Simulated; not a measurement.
## V_Ga (0) in a 36-atom cell of GaN (F-43m)

Aim: the structure, spin and electronic states of V_Ga in GaN (F-43m) with charge 0. The model is a cell of 36 host atoms with 1 Ga taken out.

Main program and level: unnamed code; plane-wave PAW DFT, r2SCAN; relaxation and single points of a defect supercell.

**1. Set-up**

The cell holds 35 atoms: 17 Ga and 18 N. Its edges and angles: a = 6.361 Å, b = 9.542 Å, c = 9.542 Å, α = 60.0°, β = 60.0°, γ = 60.0°. It derives from GaN (space group F-43m). Nearest the centre at fractional (0.500, 0.333, 0.667): N28 at 1.95 Å, N24 at 1.95 Å, N29 at 1.95 Å, N12 at 1.95 Å, Ga9 at 3.18 Å, Ga23 at 3.18 Å, Ga5 at 3.18 Å, Ga11 at 3.18 Å.

Coordinates:

```xyz
35
Lattice="0.0000 4.4982 4.4982 6.7473 0.0000 6.7473 6.7473 6.7473 0.0000" Properties=species:S:1:pos:R:3 pbc="T T T"
Ga    0.0000    0.0000    0.0000
N     1.1245    1.1245    1.1245
Ga    2.2491    2.2491    0.0000
N     3.3736    3.3736    1.1245
Ga    4.4982    4.4982    0.0000
N     5.6227    5.6227    1.1245
Ga    2.2491    0.0000    2.2491
N     3.3736    1.1245    3.3736
Ga    4.4982    2.2491    2.2491
N     5.6227    3.3736    3.3736
Ga    6.7473    4.4982    2.2491
N     7.8718    5.6227    3.3736
Ga    4.4982    0.0000    4.4982
N     5.6227    1.1245    5.6227
Ga    6.7473    2.2491    4.4982
N     7.8718    3.3736    5.6227
Ga    8.9964    4.4982    4.4982
N    10.1209    5.6227    5.6227
Ga    0.0000    2.2491    2.2491
N     1.1245    3.3736    3.3736
Ga    2.2491    4.4982    2.2491
N     3.3736    5.6227    3.3736
Ga    4.4982    6.7473    2.2491
N     5.6227    7.8718    3.3736
Ga    2.2491    2.2491    4.4982
N     3.3736    3.3736    5.6227
Ga    4.4982    4.4982    4.4982
N     5.6227    5.6227    5.6227
N     7.8718    7.8718    5.6227
Ga    4.4982    2.2491    6.7473
N     5.6227    3.3736    7.8718
Ga    6.7473    4.4982    6.7473
N     7.8718    5.6227    7.8718
Ga    8.9964    6.7473    6.7473
N    10.1209    7.8718    7.8718
```

The host's dielectric constants go in as inputs: 6.00 for the electrons alone, 10.56 with the ions, computed on the host (DFPT, PBEsol, on the r2SCAN cell), and a cell off the functional's own equilibrium shifts the ionic part.

The cell's shortest repeat is 6.4 Å.

The total moment is held at 1 μB.

**2. Geometry, r2SCAN**

Each atom starts 0.05 Å or so off its site in a random direction: a symmetric start keeps its symmetry, and would miss off-centre moves and Jahn–Teller distortions. Forces are taken at one point at (¼, ¼, ¼). The electron count is odd, so at least one spin is unpaired; this run locks the moment at 1 μB.

Input file q0_M1.relax/input.yaml:

```yaml
crystal:
  lattice:
    - [0.0, 2.24909694, 2.24909694]
    - [2.24909694, 0.0, 2.24909694]
    - [2.24909694, 2.24909694, 0.0]
  atoms:
    - { symbol: Ga, position: [0.0, 0.0, 0.0] }
    - { symbol: "N", position: [0.25, 0.25, 0.25] }
  supercell: [2, 3, 3]
  defects: [{ vacancy: 28 }]
basis:
  ecutwfc: 500
  xc_grid: 2
hamiltonian:
  xc: r2scan
  pseudopotentials: { kind: paw, paw: { folder: soft_1 } }
kpoints:
  mp_grid: { grid: [1, 1, 1], shift: [0.25, 0.25, 0.25] }
magnetization:
  spin_polarized: true
  initial_magnetization: 1
  spin_locking: { lock_magnetization: hard }
scf:
  occupations: { method: fixed }
  max_iter: 60
output:
  forces: true
  charged_corrections: { epsilon: 6.0, static_epsilon: 10.56 }
relax:
  f_tol: 0.02
  max_steps: 80
  random_displacement: { amplitude: 0.05, seed: 3142 }
checkpoint:
  write: "../q0_M1.relax.run"
  compress: false
  write_wavefunctions: true
  write_every: 100000
```

Started as:

```bash
> dft run input.yaml --threads 8 --pin off --max-ram 15073MiB --backend cpu --events-out ev --progress --plain --runs-dir out
```

Numbers of over 12 decimals in the logs are rounded to 6 here.

The program printed:

```text
[... repeated set-up lines and file paths are left out, and long positions are rounded to six places ...]
Warning: This run holds its total moment fixed (magnetization.spin_locking.lock_magnetization: hard) and mixes its density by anderson or broyden (scf.mixing.algorithm, typed or taken by auto). [...]
Engine: dft, aarch64-unknown-linux-gnu
Pseudopotentials: kind: paw
Pseudopotential: Ga, paw, valence charge 13, recommended cutoff 500 eV (meta_gga), soft_1/Ga.paw
Pseudopotential: N, paw, valence charge 5, recommended cutoff 500 eV (meta_gga), soft_1/N.paw
Functional definition: r2SCAN
  parameter k0 = 0.174
  parameter k1 = 0.065
  parameter a1 = 4.9479
  exchange = r2scan_x(k0 = k0, k1 = k1, a1 = a1)
  correlation = r2scan_c
Crystal: 35 atoms, lattice volume = 409.569 Å³
Basis set: ecut = 500 eV, 10411 PW (Γ), exchange–correlation on 96×144×144 points (8 copies of the dense FFT grid, shifted against one another)
Bands: 191, of which v1, the nominal top of the filled ones, is band 156 counted from 1 (155 counted from 0)
Symmetry: 1 space group operations
k-points: 1
Non-local potential: Ga, projectors of the file, l = 0: 2, l = 1: 2, l = 2: 3, l = 3: 1
Non-local potential: N, projectors of the file, l = 0: 2, l = 1: 2, l = 2: 1
PAW form: soft (Blöchl's): semilocal exchange-correlation on the pseudo side does not see the compensation charge
PAW frozen core: Ga, regenerated for the run's functional (the file was generated under x = pbe(κ = 0.804, μ = 0.219515), c = pbe(β = 0.066725))
PAW frozen core: N, regenerated for the run's functional (the file was generated under x = pbe(κ = 0.804, μ = 0.219515), c = pbe(β = 0.066725))
PAW one-centre angular grid: Ga, 590 points (default); XC on 160 Gauss nodes
PAW one-centre angular grid: N, 302 points (default); XC on 160 Gauss nodes
Initial density: superposition of atomic densities (chi_scale 0.1, normalization cell, long waves kept (reshape's long-wave potential 0.22 eV rms))
Starting moments: Σ|m| = 1 μB on 35 of 35 sites
Initial wavefunctions: pseudopotential atomic-orbital guess
Functional: x = r2scan, c = r2scan; τ floored in thin density (d = 2e-4 eV/Å³)
SCF iter   1: F=—  HF=-71382.394143 eV  |F-HF|=—  |Δ(HF+E_count)|=         —  Δρ=6.00e-2 (↑5.68e-2 ↓6.00e-2)  dr2=4.56e1  dr2_τ=1.20e0  dr2_m=2.92e-1  M=1.000 μB ∫|m|=1.068 μB  β_m=1.20  ethr=3.10e-3  ⟨swp⟩=4.0  Hψ=1008  notcnv=0  defer=66
preconditioner: auto → Resta (q_TF=auto, 2.606 Å⁻¹)  ε∞=4.4  [insulator: Δε(μ)=0.129 eV  Ē_g=17.609 eV  n_scr=120 (ndim 8)  ℏωp=32.4 eV  f_vac=0.001  ε∞_Penn≈4.4]
spin=Collinear: Resta preconditioning applied to the charge; magnetization (m = ρ↑ − ρ↓) channel mixes plain (no charge-response kernel on spin).
SCF iter   2: F=—  HF=-71376.125804 eV  |F-HF|=—  |Δ(HF+E_count)|=    6.27e0  Δρ=3.88e-2 (↑3.86e-2 ↓3.88e-2)  dr2=1.87e1  dr2_τ=1.92e-1  dr2_m=1.50e-1  M=1.000 μB ∫|m|=1.904 μB  β_m=1.20  ethr=3.10e-3  ⟨swp⟩=2.0  Hψ=729  notcnv=0  defer=67  κ⁻¹=1.0e0(r=1)
SCF iter   3: F=—  HF=-71375.187873 eV  |F-HF|=—  |Δ(HF+E_count)|=   9.38e-1  Δρ=2.57e-2 (↑2.57e-2 ↓2.52e-2)  dr2=7.08e0  dr2_τ=9.56e-2  dr2_m=7.71e-2  M=1.000 μB ∫|m|=2.549 μB  β_m=1.20  ethr=3.10e-3  ⟨swp⟩=2.0  Hψ=651  notcnv=0  defer=67  κ⁻¹=2.8e-1(r=2)
SCF iter   4: F=—  HF=-71374.916748 eV  |F-HF|=—  |Δ(HF+E_count)|=   2.71e-1  Δρ=1.31e-2 (↑1.29e-2 ↓1.31e-2)  dr2=1.54e0  dr2_τ=1.52e-2  dr2_m=2.41e-2  M=1.000 μB ∫|m|=3.066 μB  β_m=1.20  ethr=2.28e-3  ⟨swp⟩=2.5  Hψ=611  notcnv=0  defer=67  κ⁻¹=3.0e-2(r=3)
SCF iter   5: F=—  HF=-71375.041322 eV  |F-HF|=—  |Δ(HF+E_count)|=   1.25e-1  Δρ=7.08e-3 (↑7.01e-3 ↓7.08e-3)  dr2=5.30e-1  dr2_τ=5.56e-3  dr2_m=2.84e-3  M=1.000 μB ∫|m|=3.055 μB  β_m=1.20  ethr=4.97e-4  ⟨swp⟩=2.0  Hψ=698  notcnv=0  defer=67  κ⁻¹=7.9e-3(r=4)
SCF iter   6: F=—  HF=-71375.052691 eV  |F-HF|=—  |Δ(HF+E_count)|=   1.14e-2  Δρ=2.57e-3 (↑2.57e-3 ↓2.39e-3)  dr2=7.11e-2  dr2_τ=1.03e-3  dr2_m=1.66e-3  M=1.000 μB ∫|m|=3.020 μB  β_m=1.20  ethr=1.70e-4  ⟨swp⟩=2.0  Hψ=615  notcnv=0  defer=67  κ⁻¹=1.4e-3(r=5)
SCF iter   7: F=—  HF=-71375.077269 eV  |F-HF|=—  |Δ(HF+E_count)|=   2.46e-2  Δρ=1.83e-3 (↑1.61e-3 ↓1.83e-3)  dr2=2.67e-2  dr2_τ=2.28e-4  dr2_m=5.23e-4  M=1.000 μB ∫|m|=3.022 μB  β_m=1.20  ethr=2.29e-5  ⟨swp⟩=2.5  Hψ=627  notcnv=0  defer=67  κ⁻¹=2.2e-4(r=6)
SCF iter   8: F=—  HF=-71375.088318 eV  |F-HF|=—  |Δ(HF+E_count)|=   1.10e-2  Δρ=1.15e-3 (↑1.14e-3 ↓1.15e-3)  dr2=1.20e-2  dr2_τ=7.87e-5  dr2_m=1.79e-4  M=1.000 μB ∫|m|=3.017 μB  β_m=1.20  ethr=8.58e-6  ⟨swp⟩=2.5  Hψ=620  notcnv=0  defer=67  κ⁻¹=9.0e-5(r=7)
SCF iter   9: F=—  HF=-71375.094030 eV  |F-HF|=—  |Δ(HF+E_count)|=   5.71e-3  Δρ=6.29e-4 (↑5.44e-4 ↓6.29e-4)  dr2=3.83e-3  dr2_τ=3.77e-5  dr2_m=2.37e-4  M=1.000 μB ∫|m|=3.015 μB  β_m=1.20  ethr=3.86e-6  ⟨swp⟩=2.0  Hψ=619  notcnv=0  defer=67  κ⁻¹=2.2e-5(r=8)
SCF iter  10: F=—  HF=-71375.095414 eV  |F-HF|=—  |Δ(HF+E_count)|=   1.38e-3  Δρ=3.35e-4 (↑3.35e-4 ↓3.35e-4)  dr2=1.50e-3  dr2_τ=1.19e-5  dr2_m=1.32e-4  M=1.000 μB ∫|m|=3.018 μB  β_m=1.20  ethr=1.23e-6  ⟨swp⟩=2.0  Hψ=687  notcnv=0  defer=67  κ⁻¹=3.5e-5(r=8)
SCF iter  11: F=—  HF=-71375.096077 eV  |F-HF|=—  |Δ(HF+E_count)|=   6.63e-4  Δρ=2.80e-4 (↑2.43e-4 ↓2.80e-4)  dr2=9.23e-4  dr2_τ=6.12e-6  dr2_m=6.07e-5  M=1.000 μB ∫|m|=3.015 μB  β_m=1.20  ethr=4.83e-7  ⟨swp⟩=3.0  Hψ=636  notcnv=0  defer=67  κ⁻¹=1.9e-5(r=8)
SCF iter  12: F=—  HF=-71375.096665 eV  |F-HF|=—  |Δ(HF+E_count)|=   5.88e-4  Δρ=2.57e-4 (↑1.89e-4 ↓2.57e-4)  dr2=6.93e-4  dr2_τ=4.16e-6  dr2_m=3.96e-5  M=1.000 μB ∫|m|=3.015 μB  β_m=1.20  ethr=2.97e-7  ⟨swp⟩=3.0  Hψ=643  notcnv=0  defer=67  κ⁻¹=5.6e-5(r=8)
SCF iter  13: F=—  HF=-71375.097227 eV  |F-HF|=—  |Δ(HF+E_count)|=   5.62e-4  Δρ=1.85e-4 (↑1.51e-4 ↓1.85e-4)  dr2=4.11e-4  dr2_τ=1.66e-6  dr2_m=1.51e-5  M=1.000 μB ∫|m|=3.017 μB  β_m=1.20  ethr=2.23e-7  ⟨swp⟩=3.0  Hψ=686  notcnv=0  defer=67  κ⁻¹=6.2e-5(r=8)
SCF iter  14: F=—  HF=-71375.097509 eV  |F-HF|=—  |Δ(HF+E_count)|=   2.83e-4  Δρ=9.28e-5 (↑9.28e-5 ↓8.45e-5)  dr2=7.99e-5  dr2_τ=6.29e-7  dr2_m=1.83e-6  M=1.000 μB ∫|m|=3.020 μB  β_m=1.20  ethr=1.32e-7  ⟨swp⟩=3.0  Hψ=706  notcnv=0  defer=67  κ⁻¹=1.9e-4(r=8)
SCF iter  15: F=—  HF=-71375.097574 eV  |F-HF|=—  |Δ(HF+E_count)|=   6.47e-5  Δρ=4.75e-5 (↑4.35e-5 ↓4.75e-5)  dr2=2.08e-5  dr2_τ=2.08e-7  dr2_m=4.73e-7  M=1.000 μB ∫|m|=3.019 μB  β_m=1.20  ethr=2.57e-8  ⟨swp⟩=2.0  Hψ=626  notcnv=0  defer=67  κ⁻¹=4.2e-4(r=8)
SCF iter  16: F=-71375.097597 eV  HF=-71375.097593 eV  |F-HF|=4.12e-6  |Δ(HF+E_count)|=   1.88e-5  Δρ=2.89e-5 (↑2.06e-5 ↓2.89e-5)  dr2=8.65e-6  dr2_τ=1.25e-7  dr2_m=3.99e-7  M=1.000 μB ∫|m|=3.020 μB  ethr=3.22e-9  ⟨swp⟩=4.0  Hψ=1030  notcnv=0
[...]
SCF 8 converged in 11 iterations: F = -71376.655212 eV  dr2 = 3.59e-8
relax step   8: F+E_penalty+E_count = -71376.65521182 eV  Δ(F+E_penalty+E_count) = -3.259e-4 eV  max|allowed force component| = 1.892e-2 eV/Å  Δτ_max = 0.0056 Å  (11 SCF iters, accepted)
NSCF: frozen V_eff on 1 k-points
the band table was solved once a step of the walk had ended and its energy, with any forces and stress, was formed, with the checks that follow a solve (1581 applications of the Hamiltonian). They found nothing against the state; [...]
iter 1 solved again at ethr=1.15e-11 eV; its pass at ethr=3.10e-3 eV (dr2=3.59e-8 eV) is discarded
SCF iter   1: F=—  HF=-71376.655212 eV  |F-HF|=—  |Δ(HF+E_count)|=         —  Δρ=1.82e-6 (↑1.72e-6 ↓1.82e-6)  dr2=3.59e-8  dr2_τ=4.40e-10  dr2_m=1.67e-9  M=1.000 μB ∫|m|=3.122 μB  β_m=1.20  ethr=1.15e-11  ⟨swp⟩=1.0  Hψ=1062  notcnv=0
SCF iter   2: F=-71376.655212 eV  HF=-71376.655212 eV  |F-HF|=1.16e-8  |Δ(HF+E_count)|=   7.52e-9  Δρ=1.39e-6 (↑1.39e-6 ↓1.23e-6)  dr2=2.00e-8  dr2_τ=1.66e-10  dr2_m=6.06e-10  M=1.000 μB ∫|m|=3.122 μB  ethr=1.15e-11  ⟨swp⟩=3.0  Hψ=713  notcnv=0
SCF 9 converged in 2 iterations: F = -71376.655212 eV  dr2 = 2.00e-8
NSCF: frozen V_eff on 1 k-points
the band table was solved once a step of the walk had ended and its energy, with any forces and stress, was formed, with the checks that follow a solve (1218 applications of the Hamiltonian). They found nothing against the state; [...]
SCF converged after 2 iterations
Stability not checked: this state was not tested for a lower state beside it, because the mixer in use, unlike msr1, does not test its closes by its own steps (another_mixer; see scf.mixing.algorithm and scf.lower_state_search)
Magnetization: 1.0000 μB (156.0000 up, 155.0000 down)
Absolute magnetization: 3.1344 μB (∫|ρ↑−ρ↓|, with the PAW one-centre terms)
Spin contamination: 1.0254 ħ² per cell (⟨S²⟩ above its minimum at these occupations)
Per-site moments (μB) at R_I (Å): [(6.422194053175318e-5, 0.802493), (-0.000194978, 0.798939), (-8.158815221885763e-5, 0.801887), [... 32 left out ...]
Free energy (F): -71376.655212 eV
Harris-Foulkes:  -71376.655212 eV  (|F-HF|=1.16e-8)
Internal energy: -71376.655212 eV  (E = F + TS)
E sigma→0 (E₀):  -71376.655212 eV
Fermi energy:    8.751989 (↑ 8.751989, ↓ 8.629985) eV
--- Per-component energies (eV) ---
  E_band       = -449.233534
  E_kinetic    = 4210.213072
  E_local      = -26007.257608  (includes V_loc(G=0)·N_el)
  E_nonlocal   = -863.040595
  E_hartree    = 16120.888552
  E_xc         = -2024.086643
  E_vxc        = -2457.473191  (∫ρ·V_xc dr)
  E_paw        = -36534.281846  (= ΣΔE_a)
  E_vpaw       = -7708.143845  (= ΣTr[D̂ρ^β])
  E_aug_tail   = 0.000316  (compensation charges beyond the density's cutoff)
  E_vtau       = 134.690640  (kinetic-family band-sum trace: ∫τ·v_τ [+ j·A + Jᵃ·Aᵃ] dr)
  E_ewald      = -26267.456183
  E_core_change = -11.634277  (= ΣΔE_core)
  E_smearing   = -0.000000  (= −TS)
  E_closure    = -0.000000  (closes the sum)
  Σ components = -71376.655212   (vs F -71376.655212, Δ=0.00e0)
--- Forces (eV/Å), atoms counted from 1 ---
  atom   1  Ga    -0.00553511    -0.00583526    -0.00193372
  atom   2  N      0.00035295     0.00170531     0.00142658
  atom   3  Ga     0.01003653    -0.00228680    -0.00310244
  atom   4  N     -0.00443190    -0.00173645    -0.00115386
  atom   5  Ga     0.00950479    -0.00216786    -0.00026523
  atom   6  N     -0.00050095    -0.00096145    -0.00271506
  atom   7  Ga     0.00492833    -0.00670192    -0.01895350
  atom   8  N     -0.01150964    -0.00630733     0.00216244
  atom   9  Ga     0.00941869    -0.00043814    -0.00250569
  atom  10  N      0.00093213    -0.00363669    -0.00065275
  atom  11  Ga    -0.00169503    -0.00335804    -0.00202126
  atom  12  N      0.00088766    -0.00093152    -0.00106795
  atom  13  Ga     0.00891859    -0.00012030    -0.00031037
  atom  14  N      0.00626453    -0.00114971    -0.00103459
  atom  15  Ga    -0.00627043    -0.00006450    -0.00730068
  atom  16  N      0.00044293     0.00005434     0.00286268
  atom  17  Ga     0.00305873    -0.01719012    -0.00671407
  atom  18  N     -0.01237563     0.00264211    -0.00632744
  atom  19  Ga    -0.00137552     0.00553752    -0.00411861
  atom  20  N     -0.00105579     0.00200996     0.00386948
  atom  21  Ga     0.00647784    -0.00451457    -0.00420132
  atom  22  N     -0.01298676     0.00505057     0.00478522
  atom  23  Ga     0.00073851     0.00700229    -0.00453888
  atom  24  N     -0.00388398     0.00028212     0.00803132
  atom  25  Ga     0.01374978     0.00619344     0.00767248
  atom  26  N     -0.01047713     0.01199137     0.00265992
  atom  27  Ga     0.00046819    -0.00291820     0.00705582
  atom  28  N     -0.00114851     0.00627673     0.00015705
  atom  29  N     -0.01143242     0.00508029     0.00520724
  atom  30  Ga     0.00839246    -0.00636380    -0.00576947
  atom  31  N     -0.00239361     0.00010137     0.00460513
  atom  32  Ga    -0.00181136     0.00007486     0.00238701
  atom  33  N     -0.00004582     0.00314490     0.00373255
  atom  34  Ga     0.01318781     0.00623516     0.00539310
  atom  35  N     -0.01128723     0.00277490     0.01218103
  max |Σ_I F_I| component: 2.46e-3 eV/Å
--- Band table (eV) ---
  k-point 0 ↑: bands = ["-7.9228", "-7.3820", "-7.3186", "-7.2350", [... 183 left out ...] "17.9746", "18.0523", "18.0854", "18.3314"]
  k-point 0 ↓: bands = ["-7.8484", "-7.2702", "-7.2056", "-7.1962", [... 183 left out ...] "17.9679", "18.0679", "18.1215", "18.4125"]
--- Relaxed structure (8 steps of the walk, 7 accepted, 0 SCFs on fresh bases) ---
  F+E_penalty+E_count = -71376.65521182 eV   max|allowed force component| = 1.892e-2 eV/Å
  atoms:
    - { symbol: Ga, position: [-0.000115, -3.7368923956838514e-6, -0.000215] }
    - { symbol: N, position: [0.123502, 0.083853, 0.084337] }
    - { symbol: Ga, position: [-0.002175, 0.000530, 0.333847] }
    - { symbol: N, position: [0.125206, 0.083177, 0.416515] }
    - { symbol: Ga, position: [0.004697, -0.000643, 0.664891] }
    - { symbol: N, position: [0.123466, 0.082879, 0.750089] }
    - { symbol: Ga, position: [-0.000662, 0.332920, 0.002096] }
    - { symbol: N, position: [0.126346, 0.417032, 0.082460] }
    - { symbol: Ga, position: [0.004737, 0.331558, 0.332661] }
    - { symbol: N, position: [0.123492, 0.416756, 0.416189] }
    - { symbol: Ga, position: [-0.005230, 0.331395, 0.664713] }
    - { symbol: N, position: [0.084292, 0.424511, 0.757805] }
    - { symbol: Ga, position: [0.000226, 0.666676, 1.0890452906642256e-5] }
    - { symbol: N, position: [0.125316, 0.750265, 0.083595] }
    - { symbol: Ga, position: [-0.000138, 0.666472, 0.333319] }
    - { symbol: N, position: [0.123476, 0.751010, 0.417194] }
    - { symbol: Ga, position: [-0.000732, 0.668816, 0.666254] }
    - { symbol: N, position: [0.126306, 0.749158, 0.750371] }
    - { symbol: Ga, position: [0.496369, 0.001556, 0.003432] }
    - { symbol: N, position: [0.624899, 0.083754, 0.084210] }
    - { symbol: Ga, position: [0.500811, -0.000397, 0.332959] }
    - { symbol: N, position: [0.623225, 0.083746, 0.417067] }
    - { symbol: Ga, position: [0.494994, 0.001538, 0.664911] }
    - { symbol: N, position: [0.638422, 0.054350, 0.759872] }
    - { symbol: Ga, position: [0.501894, 0.333698, -0.003801] }
    - { symbol: N, position: [0.623630, 0.416593, 0.085646] }
    - { symbol: Ga, position: [0.495008, 0.331596, 0.334827] }
    - { symbol: N, position: [0.638475, 0.426538, 0.387632] }
    - { symbol: N, position: [0.629600, 0.420622, 0.753948] }
    - { symbol: Ga, position: [0.501046, 0.666251, -0.000404] }
    - { symbol: N, position: [0.624268, 0.750777, 0.084141] }
    - { symbol: Ga, position: [0.496339, 0.670121, 0.334876] }
    - { symbol: N, position: [0.624881, 0.750853, 0.417110] }
    - { symbol: Ga, position: [0.501873, 0.662876, 0.667053] }
    - { symbol: N, position: [0.623577, 0.752353, 0.749938] }
```

Elapsed: 2.5 min, on 8 threads of Arm Neoverse N1, shared host; peak memory 1.6 GiB; 18 min of CPU time.

Relaxation path:

```
step  energy less that of the first step (eV)  largest force component (eV/Å)
   1                                   0.0000                          1.6376
   2                                  -1.2509                          0.7357
   3                                  -1.5434                          0.1498
   4                                  -1.5486                          0.1297
   5                                  -1.5378                          0.2021
   6                                  -1.5546                          0.0736
   7                                  -1.5573                          0.0231
   8                                  -1.5576                          0.0189
```

Relaxation step 5 was tried and not accepted.

The atoms that moved most (Å, from the sites as typed, ahead of the random displacement, the mean shift of all atoms taken out):

```
atom      dx      dy      dz  length
 N28  -0.128  -0.131   0.132   0.225
 N24  -0.128   0.131  -0.131   0.225
 N12   0.107  -0.126  -0.126   0.208
 N29   0.055   0.052   0.052   0.091
Ga11  -0.025  -0.032  -0.032   0.052
Ga32   0.035  -0.002   0.011   0.037
Ga19   0.035   0.011  -0.001   0.037
Ga23   0.000  -0.030  -0.008   0.031
```

The relaxed structure:

```xyz
35
Lattice="0.0000 4.4982 4.4982 6.7473 0.0000 6.7473 6.7473 6.7473 0.0000" Properties=species:S:1:pos:R:3 pbc="T T T"
Ga   -0.0015   -0.0020   -0.0005
N     1.1348    1.1246    1.1213
Ga    2.2561    2.2428   -0.0062
N     3.3716    3.3735    1.1244
Ga    4.4819    4.5073    0.0168
N     5.6203    5.6164    1.1146
Ga    2.2605    0.0112    2.2433
N     3.3702    1.1247    3.3822
Ga    4.4817    2.2659    2.2584
N     5.6201    3.3636    3.3675
Ga    6.7210    4.4615    2.2125
N     7.9774    5.4923    3.2435
Ga    4.4983    0.0011    4.4993
N     5.6263    1.1277    5.6259
Ga    6.7459    2.2484    4.4963
N     7.8822    3.3703    5.6227
Ga    9.0081    4.4921    4.5094
N    10.1178    5.6311    5.6229
Ga    0.0337    2.2559    2.2433
N     1.1333    3.3791    3.3760
Ga    2.2439    4.4993    2.2501
N     3.3791    5.6175    3.3684
Ga    4.4967    6.7129    2.2370
N     5.4938    7.9988    3.2385
Ga    2.2259    2.2320    4.5092
N     3.3888    3.3831    5.6161
Ga    4.4965    4.4858    4.4640
N     5.4934    5.4875    5.7500
N     7.9252    7.9192    5.6701
Ga    4.4927    2.2511    6.7492
N     5.6334    3.3758    7.8738
Ga    6.7810    4.4921    6.7541
N     7.8806    5.6252    7.8771
Ga    8.9734    6.7583    6.7301
N    10.1364    7.8650    7.8813
```

The largest force component ends at 0.0189 eV/Å, within the tolerance of 0.02 eV/Å. The energy fell by 1.56 eV, counted from the randomly displaced start.

Neighbours of the ideal centre at the end:

```
atom  distance (Å)
 N29         2.033
 N12         2.159
 N24         2.174
 N28         2.174
Ga11         3.129
Ga25         3.152
Ga34         3.152
Ga19         3.190
Ga32         3.190
Ga23         3.191
Ga27         3.191
 Ga7         3.193
Ga17         3.193
 Ga5         3.199
 Ga9         3.199
```

(Continued in part 2 of 2.)

[Logs are printed without paths, hosts, clocks, repeated set-up lines and the standing remarks that a program may print on its own settings, such as how far it seeks lower states.]

[Hosts, paths, dates, database ids (printed as entryN), source tags and the programs' standing remarks are cut or masked in the printed files.]

[A defect's name tells the site on which it was built; relaxed atoms can leave that site.]

[For some hosts the program warned that the k-mesh of the response run may be too coarse for force constants and the static dielectric constant; such warnings are not shown here.]
